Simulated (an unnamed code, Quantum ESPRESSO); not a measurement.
# What cutoff does a surface level need? 12 slabs and sheets

Is the cutoff that converges total energies also needed for a work function or an ionisation potential?

**Method.** Quantum ESPRESSO 7.5, PBE; structures as built, not relaxed; open boundaries by ESM (bc1). The level is the vacuum level over the Fermi level, or over the highest filled level of the mesh where there is a gap. The pseudopotential set stands with each system; sheets are single layers. Each series lowers ecutwfc from 1.5 to 0.45 times the customary value, ecutrho in proportion; a setting counts as settled if it and all higher ones stay within the bound of the first run.

What came out:

| system | files | customary (Ry) | level within 20 meV from (Ry) | energy within 5 meV an atom from (Ry) | level error at the customary cutoff (meV) | CPU time there over the first run's |
| --- | --- | --- | --- | --- | --- | --- |
| 1T-NiSe2 | GBRV ultrasoft | 40 | 34 | 50 | +1 | 0.45 |
| 1T-PtS2 | GBRV ultrasoft | 40 | 28 | 50 | +2 | 0.69 |
| 1T-TiS2 | GBRV ultrasoft | 40 | 28 | 34 | +4 | 0.54 |
| 1T-TiSe2 | GBRV ultrasoft | 40 | 28 | 34 | −5 | 0.63 |
| 2H-CrSe2 | GBRV ultrasoft | 40 | 28 | 40 | −5 | 0.81 |
| 2H-MoSe2 | GBRV ultrasoft | 40 | 34 | 50 | +6 | 0.46 |
| Au(111), 5 layers | GBRV ultrasoft | 40 | 22 | 34 | +10 | 0.48 |
| Ir(100), 5 layers | GBRV ultrasoft | 40 | 28 | not shown | −3 | 0.35 |
| Mo(100), 5 layers | GBRV ultrasoft | 40 | not shown | 50 | +31 | 0.69 |
| Mo(110), 5 layers | GBRV ultrasoft | 40 | not shown | 50 | +23 | 0.50 |
| Sr(111), 5 layers | GBRV ultrasoft | 40 | 22 | 34 | −2 | 0.38 |
| 1T-CdCl2 | PseudoDojo norm-conserving | 94 | 42 | 94 | +1 | 0.43 |

What this shows: The level settles at a lower cutoff than the energy in 10 of 12 systems, at the same in 0 and at a higher in 2. The customary cutoff holds the level within 20 meV in 10 of them; its largest error is 31 meV. In 2 no lower cutoff holds the level, so it isn't shown to be converged. In 1 even the lowest cutoff tried holds it.

**Limits.** The first run is taken as converged, which was not tested further. Absolute energies converge more slowly than the differences that one usually wants. CPU times come from shared hosts of several kinds and are rough. Magnetic sheets, graphene and its kin, series that mix a Fermi level with a valence top, and 2H sheets in mesh series are left out of these tables, since their level hangs on where the mesh or the smearing puts the zero.

Wall times in the study that this comes from, which may hold more runs than are used here (Quantum ESPRESSO's pw.x, SCF, PBE), on shared hosts:

| formula | atoms | k-mesh | cutoff | hardware | runs | wall time |
| --- | --- | --- | --- | --- | --- | --- |
| NiSe2 | 3 | 12×12×1 | 18 Ry to 60 Ry | 4 MPI ranks of Arm Neoverse V1 | 9 | 17 to 98 s each |
| PtS2 | 3 | 12×12×1 | 18 Ry to 60 Ry | 4 MPI ranks of Arm Neoverse N1 | 9 | 13 s to 2.1 min each |
| TiS2 | 3 | 12×12×1 | 18 Ry to 60 Ry | 4 MPI ranks of Arm Neoverse V2 | 9 | 6.8 to 55 s each |
| TiSe2 | 3 | 12×12×1 | 18 Ry to 60 Ry | 4 MPI ranks of Arm Neoverse V1 | 9 | 7.8 to 94 s each |
| CrSe2 | 3 | 12×12×1 | 18 Ry to 60 Ry | 4 MPI ranks of Intel Xeon Platinum 8488C (Sapphire Rapids) | 9 | 8.2 to 36 s each |
| MoSe2 | 3 | 12×12×1 | 18 Ry to 60 Ry | 4 MPI ranks of Arm Neoverse V2 | 9 | 6.5 to 42 s each |
| Au | 5 | 12×12×1 | 18 Ry to 60 Ry | 4 MPI ranks of Arm Neoverse V2 | 9 | 15 s to 2.3 min each |
| Ir | 5 | 10×10×1 | 18 Ry to 60 Ry | 4 MPI ranks of Arm Neoverse V2 | 9 | 19 s to 3.7 min each |
| Mo | 5 | 8×8×1 | 18 Ry to 60 Ry | 4 MPI ranks of Intel Xeon 6975P-C (Granite Rapids) | 9 | 17 s to 1.8 min each |
| Mo | 5 | 10×10×1 | 18 Ry to 60 Ry | 4 MPI ranks of Intel Xeon Platinum 8175M at 2.50GHz (Skylake/Cascade Lake) | 9 | 23 s to 3.7 min each |
| Sr | 5 | 6×6×1 | 18 Ry to 60 Ry | 4 MPI ranks of Intel Xeon Platinum 8488C (Sapphire Rapids) | 9 | 15 s to 3.6 min each |
| CdCl2 | 3 | 6×6×1 | 42 Ry to 141 Ry | 4 MPI ranks of Arm Neoverse V1 | 7 | 15 s to 2.5 min each |
